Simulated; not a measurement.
Computed results, one entry a study.

```
! title: Simulated STM of Fe(100)-(2x1)-I, hollow site
! method: plane-wave DFT, PBEsol, built-in PAW; Tersoff-Hamann images (and 3 further levels or steps)
! program: unnamed code
! settings of one run: cutoff 420 eV, 10×20×1 k-mesh, Fermi-Dirac occupations, smearing width 0.05 eV, collinear spin, surface Fe(100)-(2x1)-I, hollow site, biases (-0.2, -0.7, -1.5, 0.2, 0.7, 1.5) V, heights (3, 4.5) Å, PAW set soft 2, starting moments 2.5 2.5 2.5 2.5 2.5 2.5 2.5 2.5 2.5 2.5 0 μB
! cost: 6 runs, 34 min in all on 8 threads of Arm Neoverse V2, shared host (the runs of this entry)
! notes: The run is spin-polarised, with a total moment of 25.36 μB a cell (absolute 26.28). The program’s warnings: moment headroom below auto and xc potential rough in thin density. The in-plane cell was held at the value typed in, not relaxed. Spin-orbit coupling is left out, which matters for the bands of elements this heavy.
! work function: 3.55 eV
! filled states, sample bias -0.2 V, setpoint the mean density at 3 Å: corrugation 1.2 Å, highest over I
! filled states, sample bias -0.2 V, setpoint the mean density at 4.5 Å: corrugation 0.66 Å, highest over I
! filled states, sample bias -0.7 V, setpoint the mean density at 3 Å: corrugation 1.4 Å, highest over I
! filled states, sample bias -0.7 V, setpoint the mean density at 4.5 Å: corrugation 0.77 Å, highest over I
! filled states, sample bias -1.5 V, setpoint the mean density at 3 Å: corrugation 1.5 Å, highest over I
! filled states, sample bias -1.5 V, setpoint the mean density at 4.5 Å: corrugation 0.78 Å, highest over I
! empty states, sample bias +0.2 V, setpoint the mean density at 3 Å: corrugation 1.0 Å, highest over I
! empty states, sample bias +0.2 V, setpoint the mean density at 4.5 Å: corrugation 0.64 Å, highest over I
! empty states, sample bias +0.7 V, setpoint the mean density at 3 Å: corrugation 1.2 Å, highest over I
! empty states, sample bias +0.7 V, setpoint the mean density at 4.5 Å: corrugation 0.73 Å, highest over I
! empty states, sample bias +1.5 V, setpoint the mean density at 3 Å: corrugation 1.1 Å, highest over I
! empty states, sample bias +1.5 V, setpoint the mean density at 4.5 Å: corrugation 0.54 Å, highest over I
CELL_PARAMETERS angstrom
5.74000 0.00000 0.00000
0.00000 2.87000 0.00000
0.00000 0.00000 24.61601
ATOMIC_POSITIONS crystal
Fe 0.00000 0.00000 0.34530
Fe 0.50000 0.00000 0.34530
Fe 0.25000 0.50000 0.40360
Fe 0.75000 0.50000 0.40360
Fe 0.99757 0.00000 0.45881
Fe 0.50243 0.00000 0.45881
Fe 0.25000 0.50000 0.51298
Fe 0.75000 0.50000 0.51585
Fe 0.00349 0.00000 0.56866
Fe 0.49651 0.00000 0.56866
I 0.25000 0.50000 0.64706
```

[Logs are printed without paths, hosts, clocks, repeated set-up lines and the standing remarks that a program may print on its own settings, such as how far it seeks lower states.]

[Hosts, paths, dates, database ids (printed as entryN), source tags and the programs' standing remarks are cut or masked in the printed files.]
